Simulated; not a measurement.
# Scatterers in a linear C chain, part 2 of 6

Which defect blocks the current most, and in which spin?

DFT PBE, plane waves, PAW; relaxation of a chain's period (the session's first sound run).

So far. Step 2 (The relaxed wire): The cell's length comes to 1.283 Å with no moment.

### Step 3. The wire at its relaxed period

This step: DFT PBE, plane waves, PAW; channels and complex bands of a perfect chain.

At the relaxed period the Bloch states of the perfect chain are found at each energy: those that move forward count the open channels, and those that decay describe how a disturbance dies away inside the wire itself. An energy step of 0.035 eV is under the 0.039 eV that the program asks for its thermal average at 300 K.

File input.yaml:

```yaml
crystal:
  lattice:
    - [7.5, 0.0, 0.0]
    - [0.0, 7.5, 0.0]
    - [0.0, 0.0, 1.2825155506]
  atoms:
    - { symbol: C, position: [0.5, 0.5, 0.0] }
kpoints:
  mp_grid: { grid: [1, 1, 63] }
scf:
  occupations: { method: fermi_dirac, width: 0.05 }
hamiltonian:
  xc: pbe
output:
  transmission:
    e_range: [-2, 2]
    de: 0.035
    kmesh: [1, 1]
    reduced_basis: true
    leads: [[0, 0]]
```

Launch:

```console
$ dft run input.yaml --threads 4 --pin off --max-ram 8192MiB --backend cpu --events-out ev --progress --plain --runs-dir out
```

Numbers of over 12 decimals in the logs are rounded to 6 here.

Output:

```text
[...]
Crystal: 1 atoms, lattice volume = 72.141 Å³
Basis set: ecut = 420 eV, 1405 PW (Γ)
Bands: 6, of which v1, the nominal top of the filled ones, is band 2 counted from 1 (1 counted from 0)
Symmetry: 16 space group operations
[...]
k-points: 32 of 63
[...]
SCF iter   1: F=—  HF=-249.958402 eV  |F-HF|=—  |Δ(HF+E_count)|=         —  Δρ=3.15e-3  dr2=2.75e-3  ethr=1.77e-3  ⟨swp⟩=5.6  Hψ=1640  notcnv=0
[...]
SCF iter   6: F=-249.959571 eV  HF=-249.959571 eV  |F-HF|=8.21e-12  |Δ(HF+E_count)|=   2.74e-9  Δρ=1.73e-7  dr2=2.27e-11  ethr=7.99e-12  ⟨swp⟩=2.9  Hψ=794  notcnv=0
SCF 1 converged in 6 iterations: F = -249.959571 eV  dr2 = 2.27e-11
[...]
transmission: 2 of 12 steps passed
transmission: 4 of 12 steps passed
[...]
transmission: 12 of 12 steps passed
SCF converged after 6 iterations
Free energy (F): -249.959571 eV
[...]
Internal energy: -249.956000 eV  (E = F + TS)
E sigma→0 (E₀):  -249.957786 eV
Entropy (-TS):   -0.003571 eV (-3.571 meV/atom)
Fermi energy:    -3.691265 eV
[...]
--- Band table (eV; the first three rows and the last of 32) ---
[...]
--- Transmission ---
  basis      : 497 plane waves across, 2 finite elements along
  points     : 1, standing for a mesh of 1 x 1
  filling    : by the input's occupations and mesh, since the crystals that have channels conduct as metals do. If one of these is a semiconductor, that mesh has misplaced its level
  energies   : 115 from -2.000000 to 1.990000 eV about the Fermi level, 0.035000 eV apart; the leads are filled to 0.000000 eV, and channels, transmission and decay are at -0.005000 eV
  crystal 0  : C1, at the sites [0, 0], period 1.2825 Å: whole cells are its period
    offset         : up to 0.0000 Å between an atom of the period and one for which it stands
    filled         : 112.3 meV over the level at which it is neutral
    channels       : 2.000000e0 a spin
    conductance    : 2.7549e14 S/m² at 300 K; may be off by some 0.0 % by where its bands' edges are placed, 0.0 % from the distance to neutral
```

Wall time 3.4 s (4 threads of Intel Xeon Platinum 8488C (Sapphire Rapids), shared host); peak memory 0.39 GiB.

The column dr2 measures how far the density is from self-consistency, as an energy; F and HF (Harris–Foulkes) agree once it is small.

This step gave:

- energy at zero smearing: -249.9578 eV
- channels at the energy nearest the Fermi level, one spin: 2
- conductance of the lead as this run defines it: 2.000 G₀
- band gap: 0 eV

The open channels of the lead, one spin stays at 2 for energy from -2 to 1.99 eV.

The slowest values at each energy, most degenerate partners merged, listed up to 1.5 1/Å. Im kz of the slowest decaying states against energy, zero at the Fermi level:

```
energy (eV)  decay 1 (Å⁻¹)  decay 2 (Å⁻¹)  decay 3 (Å⁻¹)  decay 4 (Å⁻¹)
    -2.0000          0.866           1.27           1.47              -
    -1.7550          0.868           1.24           1.44           1.49
    -1.5100          0.869           1.22           1.42           1.47
    -1.2650          0.870           1.19           1.40           1.45
    -0.9850          0.870           1.16           1.37           1.42
    -0.7400          0.869           1.13           1.35           1.40
    -0.4950          0.867           1.10           1.32           1.38
    -0.2500          0.865           1.07           1.30           1.35
    -0.0050          0.863           1.04           1.27           1.33
     0.2400          0.860           1.00           1.25           1.30
     0.4850          0.856          0.970           1.22           1.28
     0.7650          0.851          0.930           1.19           1.25
     1.0100          0.846          0.894           1.17           1.22
     1.2550          0.840          0.856           1.14           1.20
     1.5000          0.817          0.833           1.11           1.17
     1.7450          0.775          0.826           1.08           1.14
```

By hand: the program gives 2.7549 × 10^14 S/m² over the cell's cross-section of 56.25 Å² = 5.625 × 10^-19 m², so one cell conducts 1.550 × 10^-4 S. Divided by G0 = 2e²/h = 7.748 × 10^-5 S this is 2.00 G0, a resistance of 6.45 kΩ.

At the computed energy nearest the Fermi level there are 2 channels a spin, and the thermal average gives 2.00 G₀.

### Step 4. Relaxing the junction, 16 atoms, spin collinear, defect one C replaced by Mo

This step: DFT PBE, plane waves, PAW; relaxation of a junction in a chain, ends held.

System of this step: linear C chain, one C replaced by Mo. The cell holds 16 atoms: 15 C and 1 Mo. Cell: a = 7.500 Å, b = 7.500 Å, c = 21.924 Å, α = 90.0°, β = 90.0°, γ = 90.0°. Regions: held atoms, 7 atoms (7 C); free atoms, 9 atoms (8 C and 1 Mo). Vacuum lies along a and b. The structure's axis is c.

9 atoms at the defect are free to relax, while 7 stay where the perfect chain has them, so that the ends still repeat as a lead.

File input.yaml:

```yaml
crystal:
  lattice:
    - [7.5, 0.0, 0.0]
    - [0.0, 7.5, 0.0]
    - [0.0, 0.0, 21.9242488094]
  atoms:
    - { symbol: C, position: [0.5, 0.5, 0.0] }
    - { symbol: C, position: [0.5, 0.5, 0.058497582] }
    - { symbol: C, position: [0.5, 0.5, 0.116995165] }
    - { symbol: C, position: [0.5, 0.5, 0.175492747] }
    - { symbol: C, position: [0.5, 0.5, 0.233990329] }
    - { symbol: C, position: [0.5, 0.5, 0.292487912] }
    - { symbol: C, position: [0.5, 0.5, 0.350985494] }
    - { symbol: C, position: [0.5, 0.5, 0.409483077] }
    - { symbol: Mo, position: [0.5, 0.5, 0.5], spin: 3.0 }
    - { symbol: C, position: [0.5, 0.5, 0.590516923] }
    - { symbol: C, position: [0.5, 0.5, 0.649014506] }
    - { symbol: C, position: [0.5, 0.5, 0.707512088] }
    - { symbol: C, position: [0.5, 0.5, 0.766009671] }
    - { symbol: C, position: [0.5, 0.5, 0.824507253] }
    - { symbol: C, position: [0.5, 0.5, 0.883004835] }
    - { symbol: C, position: [0.5, 0.5, 0.941502418] }
magnetization:
  spin_polarized: true
kpoints:
  mp_grid: { grid: [1, 1, 3] }
scf:
  occupations: { method: fermi_dirac, width: 0.05 }
hamiltonian:
  xc: pbe
relax:
  constraints: [{ sites: [0, 1, 2, 3, 13, 14, 15] }]
  f_tol: 0.03
  max_steps: 40
```

Output:

```text
[...]
Crystal: 16 atoms, lattice volume = 1233.239 Å³
Basis set: ecut = 420 eV, 24153 PW (Γ), exchange–correlation on 108×108×300 points (8 copies of the dense FFT grid, shifted against one another)
Bands: 55, of which v1, the nominal top of the filled ones, is band 37 counted from 1 (36 counted from 0)
Symmetry: 16 space group operations
[...]
k-points: 2 of 3
[...]
Starting moments: Σ|m| = 3 μB on 1 of 16 sites
[...]
SCF iter   1: F=—  HF=-8714.542688 eV  |F-HF|=—  |Δ(HF+E_count)|=         —  Δρ=3.07e-2 (↑3.07e-2 ↓2.73e-2)  dr2=7.41e1  dr2_m=3.44e-1  M=2.000 μB ∫|m|=2.498 μB  β_m=0.30  ethr=3.10e-3  ⟨swp⟩=6.0  Hψ=960  notcnv=0  defer=14
[...]
spin=Collinear: LDOS preconditioning applied to the charge; magnetization (m = ρ↑ − ρ↓) channel mixes plain (no charge-response kernel on spin).
SCF iter   2: F=—  HF=-8705.401853 eV  |F-HF|=—  |Δ(HF+E_count)|=    9.14e0  Δρ=1.78e-2 (↑1.78e-2 ↓1.73e-2)  dr2=3.24e1  dr2_m=1.16e-1  M=2.000 μB ∫|m|=2.885 μB  β_m=0.53  ethr=3.10e-3  ⟨swp⟩=2.8  Hψ=430  notcnv=0  defer=36
[...]
spin=Collinear: Resta preconditioning applied to the charge; magnetization (m = ρ↑ − ρ↓) channel mixes plain (no charge-response kernel on spin).
SCF iter   3: F=—  HF=-8703.856814 eV  |F-HF|=—  |Δ(HF+E_count)|=    1.55e0  Δρ=1.25e-2 (↑1.24e-2 ↓1.25e-2)  dr2=7.66e1  dr2_m=6.92e-2  M=2.470 μB ∫|m|=3.019 μB  β_m=0.33  ethr=3.10e-3  ⟨swp⟩=6.8  Hψ=578  notcnv=0  defer=36  recentre
[...]
SCF iter  16: F=-8699.947068 eV  HF=-8699.947073 eV  |F-HF|=4.72e-6  |Δ(HF+E_count)|=   1.56e-6  Δρ=8.06e-6 (↑8.06e-6 ↓4.47e-6)  dr2=5.32e-6  dr2_m=2.68e-7  M=3.578 μB ∫|m|=4.422 μB  ethr=3.04e-8  ⟨swp⟩=2.0  Hψ=688  notcnv=0
SCF 1 converged in 16 iterations: F = -8699.947068 eV  dr2 = 5.32e-6
[...]
relax step   1: F+E_penalty+E_count = -8699.94706780 eV  Δ(F+E_penalty+E_count) = +0.000e0 eV  max|allowed force component| = 1.476e0 eV/Å  Δτ_max = 0.0000 Å  (16 SCF iters, dr2 threshold 2.25e-5 eV, accepted)
[...]
Starting moments: Σ|m| = 3 μB on 1 of 16 sites; this step starts from the density that it was given
[...]
SCF iter   5: F=-8699.981465 eV  HF=-8699.981464 eV  |F-HF|=8.98e-7  |Δ(HF+E_count)|=   3.88e-5  Δρ=2.32e-5 (↑1.92e-5 ↓2.32e-5)  dr2=1.52e-5  dr2_m=2.54e-6  M=3.661 μB ∫|m|=4.491 μB  ethr=1.35e-7  ⟨swp⟩=2.5  Hψ=698  notcnv=0
SCF 2 converged in 5 iterations: F = -8699.981465 eV  dr2 = 1.52e-5
relax step   2: F+E_penalty+E_count = -8699.98146524 eV  Δ(F+E_penalty+E_count) = -3.440e-2 eV  max|allowed force component| = 5.161e-1 eV/Å  Δτ_max = 0.0180 Å  (5 SCF iters, dr2 threshold 1.00e-4 eV, accepted)
SCF iter   1: F=—  HF=-8699.987206 eV  |F-HF|=—  |Δ(HF+E_count)|=         —  Δρ=3.95e-4 (↑3.95e-4 ↓3.93e-4)  dr2=6.28e-3  dr2_m=3.83e-4  M=3.704 μB ∫|m|=4.539 μB  β_m=0.65  ethr=2.10e-5  ⟨swp⟩=4.2  Hψ=508  notcnv=0  defer=37
[...]
SCF iter   5: F=-8699.986225 eV  HF=-8699.986224 eV  |F-HF|=1.48e-6  |Δ(HF+E_count)|=   1.83e-5  Δρ=1.01e-5 (↑8.86e-6 ↓1.01e-5)  dr2=2.72e-6  dr2_m=5.90e-7  M=3.691 μB ∫|m|=4.513 μB  ethr=2.25e-8  ⟨swp⟩=2.0  Hψ=744  notcnv=0
SCF 3 converged in 5 iterations: F = -8699.986225 eV  dr2 = 2.72e-6
relax step   3: F+E_penalty+E_count = -8699.98622524 eV  Δ(F+E_penalty+E_count) = -4.760e-3 eV  max|allowed force component| = 3.198e-2 eV/Å  Δτ_max = 0.0055 Å  (5 SCF iters, dr2 threshold 1.66e-5 eV, accepted)
SCF iter   1: F=—  HF=-8699.986719 eV  |F-HF|=—  |Δ(HF+E_count)|=         —  Δρ=3.09e-5 (↑3.09e-5 ↓2.43e-5)  dr2=2.53e-5  dr2_m=3.80e-6  M=3.688 μB ∫|m|=4.509 μB  β_m=0.65  ethr=3.56e-7  ⟨swp⟩=4.0  Hψ=402  notcnv=0  defer=37
[...]
SCF iter   7: F=-8699.986241 eV  HF=-8699.986241 eV  |F-HF|=1.23e-8  |Δ(HF+E_count)|=   5.07e-8  Δρ=7.24e-7 (↑7.24e-7 ↓5.57e-7)  dr2=2.58e-8  dr2_m=1.91e-9  M=3.690 μB ∫|m|=4.505 μB  ethr=5.62e-11  ⟨swp⟩=2.0  Hψ=710  notcnv=0
SCF 4 converged in 7 iterations: F = -8699.986241 eV  dr2 = 2.58e-8
relax step   4: F+E_penalty+E_count = -8699.98624113 eV  Δ(F+E_penalty+E_count) = -1.589e-5 eV  max|allowed force component| = 4.570e-3 eV/Å  Δτ_max = 0.0004 Å  (7 SCF iters, accepted)
SCF converged after 7 iterations
Magnetization: 3.6897 μB (38.8448 up, 35.1552 down)
Absolute magnetization: 4.5053 μB (∫|ρ↑−ρ↓|, with the PAW one-centre terms)
[...]
Per-site moments (μB) at R_I (Å): [(0.017438, 0.529038), (-0.011141, 0.529038), (0.017846, 0.529038), (-0.012507, 0.528159), (0.018487, 0.521347), (-0.015600, 0.521347), (0.024375, 0.524480), (-0.038815, 0.524480), (1.618766, 0.828092), (-0.038815, 0.524480), (0.024375, 0.524480), (-0.015600, 0.521347), (0.018487, 0.521347), (-0.012507, 0.528159), (0.017846, 0.529038), (-0.011141, 0.529038)]
Free energy (F): -8699.986241 eV
[...]
Internal energy: -8699.917767 eV  (E = F + TS)
E sigma→0 (E₀):  -8699.952004 eV
Entropy (-TS):   -0.068474 eV (-4.280 meV/atom)
Fermi energy:    -3.724970 eV
[...]
--- Forces (eV/Å), atoms counted from 1 ---
  atom   1  C      0.00000000     0.00000000     0.00000000
  atom   2  C      0.00000000     0.00000000    -0.21570227
  atom   3  C      0.00000000     0.00000000     0.46552925
  atom   4  C      0.00000000     0.00000000    -0.98236086
  atom   5  C      0.00000000     0.00000000    -0.00457019
  atom   6  C      0.00000000     0.00000000     0.00313755
  atom   7  C      0.00000000     0.00000000     0.00429941
  atom   8  C      0.00000000     0.00000000    -0.00375580
  atom   9  Mo     0.00000000     0.00000000     0.00000000
  atom  10  C      0.00000000     0.00000000     0.00375580
  atom  11  C      0.00000000     0.00000000    -0.00429941
  atom  12  C      0.00000000     0.00000000    -0.00313755
  atom  13  C      0.00000000     0.00000000     0.00457019
  atom  14  C      0.00000000     0.00000000     0.98236086
  atom  15  C      0.00000000     0.00000000    -0.46552925
  atom  16  C      0.00000000     0.00000000     0.21570227
  max |Σ_I F_I| component: 1.94e-16 eV/Å
--- Relaxed structure (4 steps of the walk, 4 accepted, 0 SCFs on fresh bases) ---
  F+E_penalty+E_count = -8699.98624113 eV   max|allowed force component| = 4.570e-3 eV/Å
  atoms:
    - { symbol: C, position: [0.5, 0.5, 0.0] }
    - { symbol: C, position: [0.5, 0.5, 0.058498] }
    - { symbol: C, position: [0.5, 0.5, 0.116995165] }
    - { symbol: C, position: [0.5, 0.5, 0.175492747] }
    - { symbol: C, position: [0.5, 0.5, 0.233893] }
    - { symbol: C, position: [0.5, 0.5, 0.291540] }
    - { symbol: C, position: [0.5, 0.5, 0.350441] }
    - { symbol: C, position: [0.5, 0.5, 0.408435] }
    - { symbol: Mo, position: [0.5, 0.5, 0.5] }
    - { symbol: C, position: [0.5, 0.5, 0.591565] }
    - { symbol: C, position: [0.5, 0.5, 0.649559] }
    - { symbol: C, position: [0.5, 0.5, 0.708460] }
    - { symbol: C, position: [0.5, 0.5, 0.766107] }
    - { symbol: C, position: [0.5, 0.5, 0.824507253] }
    - { symbol: C, position: [0.5, 0.5, 0.883004835] }
    - { symbol: C, position: [0.5, 0.5, 0.941502418] }
```

Run time: 24 s. Hardware: 4 threads; peak memory 1.9 GiB; 84 s of CPU time.

Step by step:

```
step  energy less that of the first step (eV)  largest force component (eV/Å)
   1                                   0.0000                          1.4760
   2                                  -0.0344                          0.5161
   3                                  -0.0392                          0.0320
   4                                  -0.0392                          0.0046
```

Forces are held to the 16 operations that the run works with; a distortion that breaks them can't arise in this run.

The atoms that moved most (Å):

```
atom     dx     dy      dz  length
  C8  0.000  0.000  -0.023   0.023
 C10  0.000  0.000   0.023   0.023
  C6  0.000  0.000  -0.021   0.021
 C12  0.000  0.000   0.021   0.021
  C7  0.000  0.000  -0.012   0.012
 C11  0.000  0.000   0.012   0.012
```

This step gave:

| Item | Value |
| --- | --- |
| energy at zero smearing | -8699.9520 eV |
| total moment | 3.690 μB |
| absolute moment | 4.505 μB |

Site moment by atom:

```
atom  site moment (μB)
  C1              0.02
  C2             -0.01
  C3              0.02
  C4             -0.01
  C5              0.02
  C6             -0.02
  C7              0.02
  C8             -0.04
 Mo9              1.62
 C10             -0.04
 C11              0.02
 C12             -0.02
 C13              0.02
 C14             -0.01
 C15              0.02
 C16             -0.01
```

The largest force component on a free atom ends at 0.005 eV/Å, under the limit of 0.03. Mo ends nearest to C at 2.01 Å and C at 2.01 Å; its sphere holds +1.62 μB.

(Continued in part 3 of 6.)

[Logs are printed without paths, hosts, clocks, repeated set-up lines and the standing remarks that a program may print on its own settings, such as how far it seeks lower states.]

[Hosts, paths, dates, database ids (printed as entryN), source tags and the programs' standing remarks are cut or masked in the printed files.]
